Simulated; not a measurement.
# Simulated STM of Au(111)-c(4x2)-Cu surface alloy

Aim: Tersoff-Hamann images and vacuum spectra of Au(111)-c(4x2)-Cu surface alloy.

Calculated with an electronic-structure code; plane-wave DFT, PBE, built-in PAW, in the first sound run; inputs show where later runs differ.

## Step 1: Starting point

The cell holds 16 atoms: 15 Au and 1 Cu. Cell: a = 5.770 Å, b = 4.997 Å, c = 24.367 Å, α = 90.0°, β = 90.0°, γ = 90.0°. Vacuum lies along c.

## Step 2: Relaxation

The structure is relaxed first, because levels and dipoles at a surface follow the positions of the outer atoms.

File input.yaml:

```yaml
crystal:
  lattice:
    - [5.7699913345, 0.0, 0.0]
    - [0.0, 4.9969590753, 0.0]
    - [0.0, 0.0, 24.3667672949]
  atoms:
    - { symbol: Au, position: [0.0, 0.0, 0.3488357687] }
    - { symbol: Au, position: [0.25, 0.5, 0.3488357687] }
    - { symbol: Au, position: [0.5, 0.0, 0.3488357687] }
    - { symbol: Au, position: [0.75, 0.5, 0.3488357687] }
    - { symbol: Au, position: [0.0, 0.66666667, 0.4455079727] }
    - { symbol: Au, position: [0.25, 0.16666667, 0.4455079727] }
    - { symbol: Au, position: [0.5, 0.66666667, 0.4455079727] }
    - { symbol: Au, position: [0.75, 0.16666667, 0.4455079727] }
    - { symbol: Au, position: [0.0, 0.33333333, 0.5421801767] }
    - { symbol: Au, position: [0.25, 0.83333333, 0.5421801767] }
    - { symbol: Au, position: [0.5, 0.33333333, 0.5421801767] }
    - { symbol: Au, position: [0.75, 0.83333333, 0.5421801767] }
    - { symbol: Au, position: [0.0, 0.0, 0.6388523806] }
    - { symbol: Au, position: [0.25, 0.5, 0.6388523806] }
    - { symbol: Au, position: [0.5, 0.0, 0.6388523806] }
    - { symbol: Cu, position: [0.75, 0.5, 0.6511642313] }
kpoints:
  mp_grid: { grid: [5, 6, 1] }
hamiltonian:
  xc: pbe
scf:
  occupations: { method: fermi_dirac, width: 0.1 }
  convergence: { dr2_threshold: 1.0e-08 }
efield:
  axis: 3
  dipole_correction: true
  ramp_position: 0.97
  ramp_width: 0.06
relax:
  f_tol: 0.015
  max_steps: 90
  constraints: [{ sites: [0, 1, 2, 3, 4, 5, 6, 7] }]
output:
  write_potential: true
  write_density: true
  volumetric_format: npy
```

On the command line:

```
$ dft run input.yaml --threads 4 --pin off --max-ram 12288MiB --backend cpu --events-out ev --progress --plain --runs-dir out
```

Numbers of over 12 decimals in the logs are rounded to 6 here.

What it wrote:

```text
Engine: dft, aarch64-unknown-linux-gnu
Pseudopotentials: kind: paw
Pseudopotential: Au, paw, valence charge 19, recommended cutoff 420 eV (normal), Au.paw
Pseudopotential: Cu, paw, valence charge 19, recommended cutoff 420 eV (normal), Cu.paw
Functional definition: PBE
  parameter kappa = 0.804
  parameter beta = 0.066725
  exchange = pbe_x(kappa = kappa, mu = beta*pi^2/3)
  correlation = pbe_c(beta = beta)
Crystal: 16 atoms, lattice volume = 702.553 Å³
Basis set: ecut = 420 eV, 13743 PW (Γ), exchange–correlation on 80×72×360 points (8 copies of the dense FFT grid, shifted against one another)
Bands: 183, of which v1, the nominal top of the filled ones, is band 152 counted from 1 (151 counted from 0)
Symmetry: 2 space group operations
Space group: Pm (ITA 6), of the structure as read, at distance tolerance 8.9e-5 Å
k-points: 12 of 30 (time reversal used)
Non-local potential: Au, projectors of the file, l = 0: 3, l = 1: 2, l = 2: 2, l = 3: 1
Non-local potential: Cu, projectors of the file, l = 0: 3, l = 1: 2, l = 2: 3, l = 3: 1
PAW form: soft (Blöchl's): semilocal exchange-correlation on the pseudo side does not see the compensation charge
PAW one-centre angular grid: Au, 590 points (default); XC on 64 Gauss nodes
PAW one-centre angular grid: Cu, 590 points (default); XC on 64 Gauss nodes
Initial density: superposition of atomic densities (neutral atoms: chi_scale 0, normalization atom), corrected by the library's trained network
Initial wavefunctions: pseudopotential atomic-orbital guess
Functional: x = pbe(κ = 0.804, μ = 0.219515), c = pbe(β = 0.066725)
SCF iter   1: F=—  HF=-203862.005334 eV  |F-HF|=—  |Δ(HF+E_count)|=         —  Δρ=2.98e-3  dr2=9.90e-1  ethr=1.77e-3  p=0.013 e·Å  D=3.24e-3 V/Å  ΔV_dip=-0.08 eV  dr2_dipole=1.96e-2  V_vac-E_F(+/−)=4.69/4.77 eV  ⟨swp⟩=6.8  Hψ=8719  notcnv=0  defer=141
efield: sawtooth ramp at fractional position 0.9700 (set: `efield.ramp_position`, or a place that a band, a saddle search or an elastic batch's reference lends), width 0.0600; the density the first Hamiltonian is built on has a dipole p = 0.013 e·Å; the dipole correction subtracts the counter field D = 3.24e-3 V/Å, which shifts the + side's vacuum level by -0.08 eV against the − side's; the planar-averaged density in the ramp window peaks in size at 1.9e-5 e/Å³
preconditioner: auto → LDOS  [metal: Δε(μ)=0.002 eV  Ē_g=8.769 eV  σ=0.100 eV  W_gap=0.01  n_scr=148 (ndim 8)  ℏωp=18.6 eV  f_vac=0.566  D(μ)=7.25/eV (n_scr^D=34)  β→1.0]
SCF iter   2: F=—  HF=-203861.978981 eV  |F-HF|=—  |Δ(HF+E_count)|=   2.64e-2  Δρ=2.23e-3  dr2=5.55e-2  ethr=3.26e-4  p=0.025 e·Å  D=6.43e-3 V/Å  ΔV_dip=-0.16 eV  dr2_dipole=2.06e-3  V_vac-E_F(+/−)=4.98/5.14 eV  ⟨swp⟩=2.0  Hψ=3225  notcnv=0  defer=206
SCF iter   3: F=—  HF=-203861.975188 eV  |F-HF|=—  |Δ(HF+E_count)|=   3.79e-3  Δρ=1.36e-3  dr2=2.15e-2  ethr=1.83e-5  p=0.021 e·Å  D=5.45e-3 V/Å  ΔV_dip=-0.13 eV  dr2_dipole=9.68e-5  V_vac-E_F(+/−)=4.96/5.10 eV  ⟨swp⟩=2.2  Hψ=3521  notcnv=0  defer=206
SCF iter   4: F=—  HF=-203861.973295 eV  |F-HF|=—  |Δ(HF+E_count)|=   1.89e-3  Δρ=1.11e-3  dr2=6.92e-3  ethr=7.06e-6  p=0.020 e·Å  D=5.27e-3 V/Å  ΔV_dip=-0.13 eV  dr2_dipole=1.26e-4  V_vac-E_F(+/−)=5.01/5.13 eV  ⟨swp⟩=2.0  Hψ=3882  notcnv=0  defer=206
SCF iter   5: F=—  HF=-203861.972247 eV  |F-HF|=—  |Δ(HF+E_count)|=   1.05e-3  Δρ=1.34e-4  dr2=1.25e-4  ethr=2.27e-6  p=0.021 e·Å  D=5.44e-3 V/Å  ΔV_dip=-0.13 eV  dr2_dipole=2.18e-6  V_vac-E_F(+/−)=5.01/5.15 eV  ⟨swp⟩=2.0  Hψ=4146  notcnv=0  defer=203
SCF iter   6: F=—  HF=-203861.972263 eV  |F-HF|=—  |Δ(HF+E_count)|=   1.65e-5  Δρ=3.69e-5  dr2=1.42e-5  ethr=4.10e-8  p=0.021 e·Å  D=5.32e-3 V/Å  ΔV_dip=-0.13 eV  dr2_dipole=1.53e-8  V_vac-E_F(+/−)=5.02/5.15 eV  ⟨swp⟩=3.0  Hψ=3579  notcnv=0  defer=201
SCF iter   7: F=—  HF=-203861.972820 eV  |F-HF|=—  |Δ(HF+E_count)|=   5.57e-4  Δρ=1.64e-5  dr2=2.78e-6  ethr=4.67e-9  p=0.020 e·Å  D=5.27e-3 V/Å  ΔV_dip=-0.13 eV  dr2_dipole=3.56e-9  V_vac-E_F(+/−)=5.02/5.15 eV  ⟨swp⟩=2.0  Hψ=3071  notcnv=0  defer=201
SCF iter   8: F=—  HF=-203861.972820 eV  |F-HF|=—  |Δ(HF+E_count)|=   1.45e-7  Δρ=4.75e-6  dr2=2.14e-7  ethr=9.13e-10  p=0.020 e·Å  D=5.24e-3 V/Å  ΔV_dip=-0.13 eV  dr2_dipole=3.56e-9  V_vac-E_F(+/−)=5.02/5.15 eV  ⟨swp⟩=2.1  Hψ=3105  notcnv=0  defer=201
SCF iter   9: F=—  HF=-203861.972821 eV  |F-HF|=—  |Δ(HF+E_count)|=   8.37e-7  Δρ=3.31e-6  dr2=8.10e-8  ethr=7.05e-11  p=0.020 e·Å  D=5.22e-3 V/Å  ΔV_dip=-0.13 eV  dr2_dipole=3.70e-9  V_vac-E_F(+/−)=5.02/5.15 eV  ⟨swp⟩=3.1  Hψ=4408  notcnv=0  defer=201
SCF iter  10: F=—  HF=-203861.972821 eV  |F-HF|=—  |Δ(HF+E_count)|=   1.07e-7  Δρ=1.48e-6  dr2=1.54e-8  ethr=2.67e-11  p=0.020 e·Å  D=5.22e-3 V/Å  ΔV_dip=-0.13 eV  dr2_dipole=1.77e-9  V_vac-E_F(+/−)=5.02/5.15 eV  ⟨swp⟩=2.0  Hψ=3004  notcnv=0  defer=201
SCF iter  11: F=-203861.972821 eV  HF=-203861.972821 eV  |F-HF|=1.47e-8  |Δ(HF+E_count)|=  5.24e-10  Δρ=3.69e-7  dr2=1.53e-9  ethr=3.29e-12  p=0.020 e·Å  D=5.22e-3 V/Å  ΔV_dip=-0.13 eV  dr2_dipole=3.13e-10  V_vac-E_F(+/−)=5.02/5.15 eV  ⟨swp⟩=9.0  Hψ=13422  notcnv=0
SCF 1 converged in 11 iterations: F = -203861.972821 eV  dr2 = 1.53e-9
  greatest PAW one-centre occupation: 1.000 electrons in one spin orbital (limit 2), on the Au atom at site 14 (counted from 0), in its partial waves of l = 0
relax step   1: F+E_penalty+E_count = -203861.97282136 eV  Δ(F+E_penalty+E_count) = +0.000e0 eV  max|allowed force component| = 7.535e-1 eV/Å  Δτ_max = 0.0000 Å  (11 SCF iters, accepted)
Initial density: handed on by an earlier stage of this run
Initial wavefunctions: those handed on with the density
iter 1 solved again at ethr=1.67e-4 eV; its pass at ethr=3.10e-3 eV (dr2=5.06e-1 eV) is discarded
SCF iter   1: F=—  HF=-203862.362885 eV  |F-HF|=—  |Δ(HF+E_count)|=         —  Δρ=9.71e-3  dr2=5.05e-1  ethr=1.67e-4  p=0.020 e·Å  D=5.22e-3 V/Å  ΔV_dip=-0.13 eV  dr2_dipole=1.04e-2  V_vac-E_F(+/−)=5.04/5.16 eV  ⟨swp⟩=1.2  Hψ=9072  notcnv=0  defer=177
efield: sawtooth ramp at fractional position 0.9700 (set: `efield.ramp_position`, or a place that a band, a saddle search or an elastic batch's reference lends), width 0.0600; the density the first Hamiltonian is built on has a dipole p = 0.020 e·Å; the dipole correction subtracts the counter field D = 5.22e-3 V/Å, which shifts the + side's vacuum level by -0.13 eV against the − side's; the planar-averaged density in the ramp window peaks in size at 1.6e-5 e/Å³
preconditioner: auto → LDOS  [metal: Δε(μ)=0.029 eV  Ē_g=8.798 eV  σ=0.100 eV  W_gap=0.07  n_scr=148 (ndim 8)  ℏωp=18.6 eV  f_vac=0.563  D(μ)=7.26/eV (n_scr^D=34)  β→1.0]
[...]
SCF iter  10: F=-203862.305157 eV  HF=-203862.305157 eV  |F-HF|=1.31e-8  |Δ(HF+E_count)|=   5.71e-8  Δρ=7.65e-7  dr2=3.86e-9  ethr=3.29e-12  p=0.000 e·Å  D=2.08e-5 V/Å  ΔV_dip=-0.00 eV  dr2_dipole=2.70e-10  V_vac-E_F(+/−)=5.17/5.17 eV  ⟨swp⟩=10.1  Hψ=14527  notcnv=0
SCF 3 converged in 10 iterations: F = -203862.305157 eV  dr2 = 3.86e-9
relax step   3: F+E_penalty+E_count = -203862.30515745 eV  Δ(F+E_penalty+E_count) = -4.100e-2 eV  max|allowed force component| = 1.000e-1 eV/Å  Δτ_max = 0.1657 Å  (10 SCF iters, accepted)
[...]
relax step   4: F+E_penalty+E_count = -203862.30768034 eV  Δ(F+E_penalty+E_count) = -2.523e-3 eV  max|allowed force component| = 1.728e-2 eV/Å  Δτ_max = 0.0178 Å  (8 SCF iters, accepted)
SCF iter   1: F=—  HF=-203862.307378 eV  |F-HF|=—  |Δ(HF+E_count)|=         —  Δρ=1.55e-4  dr2=1.27e-4  ethr=4.19e-7  p=0.000 e·Å  D=7.24e-5 V/Å  ΔV_dip=-0.00 eV  dr2_dipole=1.69e-7  V_vac-E_F(+/−)=5.17/5.17 eV  ⟨swp⟩=3.2  Hψ=4885  notcnv=0  defer=211
efield: sawtooth ramp at fractional position 0.9700 (set: `efield.ramp_position`, or a place that a band, a saddle search or an elastic batch's reference lends), width 0.0600; the density the first Hamiltonian is built on has a dipole p = 0.000 e·Å; the dipole correction subtracts the counter field D = 7.24e-5 V/Å, which shifts the + side's vacuum level by -0.00 eV against the − side's; the planar-averaged density in the ramp window peaks in size at 1.9e-5 e/Å³
preconditioner: auto → LDOS  [metal: Δε(μ)=0.008 eV  Ē_g=8.835 eV  σ=0.100 eV  W_gap=0.02  n_scr=148 (ndim 8)  ℏωp=18.6 eV  f_vac=0.564  D(μ)=7.07/eV (n_scr^D=30)  β→1.0]
SCF iter   2: F=—  HF=-203862.307355 eV  |F-HF|=—  |Δ(HF+E_count)|=   2.29e-5  Δρ=8.80e-5  dr2=7.45e-5  ethr=4.19e-8  p=0.000 e·Å  D=6.42e-5 V/Å  ΔV_dip=-0.00 eV  dr2_dipole=2.04e-8  V_vac-E_F(+/−)=5.17/5.17 eV  ⟨swp⟩=2.2  Hψ=4272  notcnv=0  defer=211
SCF iter   3: F=—  HF=-203862.307303 eV  |F-HF|=—  |Δ(HF+E_count)|=   5.22e-5  Δρ=1.75e-5  dr2=2.60e-6  ethr=2.45e-8  p=0.000 e·Å  D=6.86e-5 V/Å  ΔV_dip=-0.00 eV  dr2_dipole=9.50e-9  V_vac-E_F(+/−)=5.17/5.17 eV  ⟨swp⟩=2.0  Hψ=3199  notcnv=0  defer=211
SCF iter   4: F=—  HF=-203862.307855 eV  |F-HF|=—  |Δ(HF+E_count)|=   5.52e-4  Δρ=8.88e-6  dr2=4.57e-7  ethr=8.54e-10  p=0.000 e·Å  D=6.61e-5 V/Å  ΔV_dip=-0.00 eV  dr2_dipole=8.21e-9  V_vac-E_F(+/−)=5.17/5.17 eV  ⟨swp⟩=3.0  Hψ=4477  notcnv=0  defer=211
SCF iter   5: F=—  HF=-203862.307856 eV  |F-HF|=—  |Δ(HF+E_count)|=   1.10e-7  Δρ=4.15e-6  dr2=8.56e-8  ethr=1.50e-10  p=0.000 e·Å  D=6.64e-5 V/Å  ΔV_dip=-0.00 eV  dr2_dipole=1.77e-10  V_vac-E_F(+/−)=5.17/5.17 eV  ⟨swp⟩=2.6  Hψ=3832  notcnv=0  defer=211
SCF iter   6: F=-203862.307856 eV  HF=-203862.307856 eV  |F-HF|=2.54e-8  |Δ(HF+E_count)|=   2.85e-8  Δρ=8.55e-7  dr2=7.79e-9  ethr=3.29e-12  p=0.000 e·Å  D=6.56e-5 V/Å  ΔV_dip=-0.00 eV  dr2_dipole=3.31e-10  V_vac-E_F(+/−)=5.17/5.17 eV  ⟨swp⟩=8.8  Hψ=15506  notcnv=0
SCF 5 converged in 6 iterations: F = -203862.307856 eV  dr2 = 7.79e-9
relax step   5: F+E_penalty+E_count = -203862.30785566 eV  Δ(F+E_penalty+E_count) = -1.753e-4 eV  max|allowed force component| = 2.022e-3 eV/Å  Δτ_max = 0.0060 Å  (6 SCF iters, accepted)
NSCF: frozen V_eff on 12 k-points
the band table was solved once a step of the walk had ended and its energy, with any forces and stress, was formed, with the checks that follow a solve (10811 applications of the Hamiltonian). They found nothing against the state; the energy, forces and stress were not computed again (output.eigenvalues in the input reference)
WARN: The output density's exchange-correlation potential varies sharply where the density is thin. Do not read a vacuum level from v_tot or v_xc, or from such a field of the output density. On a cell that repeats whose density bears no net charge and no dipole along the vacuum's axis use v_es (v_loc + v_h of the components); under efield.dipole_correction with no amplitude use v_es + v_field, which holds any externa [...]
SCF converged after 6 iterations
Free energy (F): -203862.307856 eV
Harris-Foulkes:  -203862.307856 eV  (|F-HF|=2.54e-8)
Internal energy: -203862.091739 eV  (E = F + TS)
E sigma→0 (E₀):  -203862.199798 eV
Entropy (-TS):   -0.216116 eV (-13.507 meV/atom)
Fermi energy:    4.554879 eV
Dipole field:    D = 0.000053 V/Å  (p = 0.000204 e·Å, saw-weighted, corrected)
Work function:   Φ+ = 5.1678 eV   Φ− = 5.1691 eV
Levels:          The Fermi level and band energies are counted from a zero that moves with the ramp; work functions are not
--- Per-component energies (eV) ---
  E_band       = -8172.092148
  E_kinetic    = 9362.877844
  E_local      = -475504.696506  (includes V_loc(G=0)·N_el)
  E_nonlocal   = 1513.174485
  E_hartree    = 233290.005105
  E_xc         = -3500.050071
  E_vxc        = -4230.378615  (∫ρ·V_xc dr)
  E_paw        = -147272.905350  (= ΣΔE_a)
  E_vpaw       = -5893.096985  (= ΣTr[D̂ρ^β])
  E_aug_tail   = 0.022035  (compensation charges beyond the density's cutoff)
  E_efield     = 0.000000  (sawtooth field / dipole correction)
  E_vefield    = 0.001514  (∫n·V_field dr)
  E_ewald      = 178249.480717
  E_smearing   = -0.216116  (= −TS)
  E_closure    = -0.000000  (closes the sum)
  Σ components = -203862.307856   (vs F -203862.307856, Δ=0.00e0)
--- Forces (eV/Å), atoms counted from 1 ---
  atom   1  Au     0.00536249    -0.00121163    -0.49902480
  atom   2  Au     0.00000000     0.00135505    -0.48673442
  atom   3  Au    -0.00536249    -0.00121163    -0.49902480
  atom   4  Au     0.00000000    -0.00013399    -0.47917733
  atom   5  Au    -0.02121355    -0.00298833     0.47930140
  atom   6  Au     0.00000000     0.02342525     0.51150364
  atom   7  Au     0.02121355    -0.00298833     0.47930140
  atom   8  Au     0.00000000    -0.01849748     0.49438943
  atom   9  Au    -0.00069274     0.00051774    -0.00009907
  atom  10  Au     0.00000000    -0.00017214    -0.00202163
  atom  11  Au     0.00069274     0.00051774    -0.00009907
  atom  12  Au     0.00000000     0.00132031     0.00176531
  atom  13  Au     0.00197878     0.00030704     0.00043850
  atom  14  Au     0.00000000     0.00028059    -0.00018521
  atom  15  Au    -0.00197878     0.00030704     0.00043850
  atom  16  Cu     0.00000000    -0.00085937    -0.00075803
  max |Σ_I F_I| component: 3.21e-5 eV/Å
--- Band table (eV; the first three rows and the last of 12) ---
  k-point 0: bands = [... 148 lower, 4.4930, 4.5763, 4.5921, 4.7236, 5.0677, 5.2039, 5.5425, 5.9412, ... 27 higher]
  k-point 1: bands = [... 148 lower, 3.7165, 3.7751, 4.5181, 4.5827, 4.9888, 5.1728, 5.2079, 5.3215, ... 27 higher]
  k-point 2: bands = [... 148 lower, 3.0691, 3.9422, 4.3731, 4.5814, 4.5902, 5.1289, 5.1760, 5.9965, ... 27 higher]
  k-point 11: bands = [... 148 lower, 3.0796, 3.0867, 3.3017, 3.3413, 3.8219, 3.9327, 4.4693, 4.6289, ... 27 higher]
--- Relaxed structure (5 steps of the walk, 5 accepted, 0 SCFs on fresh bases) ---
  F+E_penalty+E_count = -203862.30785566 eV   max|allowed force component| = 2.022e-3 eV/Å
  atoms:
    - { symbol: Au, position: [0.0, 0.0, 0.3488357687] }
    - { symbol: Au, position: [0.25, 0.5, 0.3488357687] }
    - { symbol: Au, position: [0.5, 0.0, 0.3488357687] }
    - { symbol: Au, position: [0.75, 0.5, 0.3488357687] }
    - { symbol: Au, position: [0.0, 0.66666667, 0.445508] }
    - { symbol: Au, position: [0.25, 0.16666667, 0.445508] }
    - { symbol: Au, position: [0.5, 0.66666667, 0.445508] }
    - { symbol: Au, position: [0.75, 0.16666667, 0.445508] }
    - { symbol: Au, position: [-0.00103183, 0.335234, 0.546207] }
    - { symbol: Au, position: [0.25, 0.835116, 0.544988] }
    - { symbol: Au, position: [0.501032, 0.335234, 0.546207] }
    - { symbol: Au, position: [0.75, 0.832649, 0.546306] }
    - { symbol: Au, position: [-0.00460319, 0.00137939, 0.646532] }
    - { symbol: Au, position: [0.25, 0.502562, 0.646727] }
    - { symbol: Au, position: [0.504603, 0.00137939, 0.646532] }
    - { symbol: Cu, position: [0.75, 0.501377, 0.636888] }
```

Elapsed: 3.9 min, on 4 threads of Arm Neoverse V2, shared host; peak memory 3 GiB; 15 min of CPU time.

The steps of the relaxation:

| step | energy less that of the first step (eV) | largest force component (eV/Å) |
| --- | --- | --- |
| 1 | 0.0000 | 0.7535 |
| 2 | -0.2913 | 0.2970 |
| 3 | -0.3323 | 0.1000 |
| 4 | -0.3349 | 0.0173 |
| 5 | -0.3350 | 0.0020 |

The run keeps the 2 symmetry operations that it works with, so distortions that break them were not tested.

The atoms that moved most (Å):

| atom | dx | dy | dz | length |
| --- | --- | --- | --- | --- |
| Cu16 | 0.000 | 0.007 | -0.348 | 0.348 |
| Au14 | 0.000 | 0.013 | 0.192 | 0.192 |
| Au15 | 0.027 | 0.007 | 0.187 | 0.189 |
| Au13 | -0.027 | 0.007 | 0.187 | 0.189 |
| Au12 | 0.000 | -0.003 | 0.101 | 0.101 |
| Au11 | 0.006 | 0.009 | 0.098 | 0.099 |
| Au9 | -0.006 | 0.009 | 0.098 | 0.099 |
| Au10 | 0.000 | 0.009 | 0.068 | 0.069 |

This step gave:

```yaml
energy_at_zero_smearing: -203862.1998 eV
work_function_upper_face: 5.168 eV
dipole_along_the_normal: 2.04e-4 e·Å
```

The relaxation took 5 steps and lowered the energy by 0.34 eV; the largest force on the free atoms ends at 0.0020 eV/Å.

The work function of the upper face is 5.17 eV.

[end of part 1 of 4]

[Logs are printed without paths, hosts, clocks, repeated set-up lines and the standing remarks that a program may print on its own settings, such as how far it seeks lower states.]

[Hosts, paths, dates, database ids (printed as entryN), source tags and the programs' standing remarks are cut or masked in the printed files.]
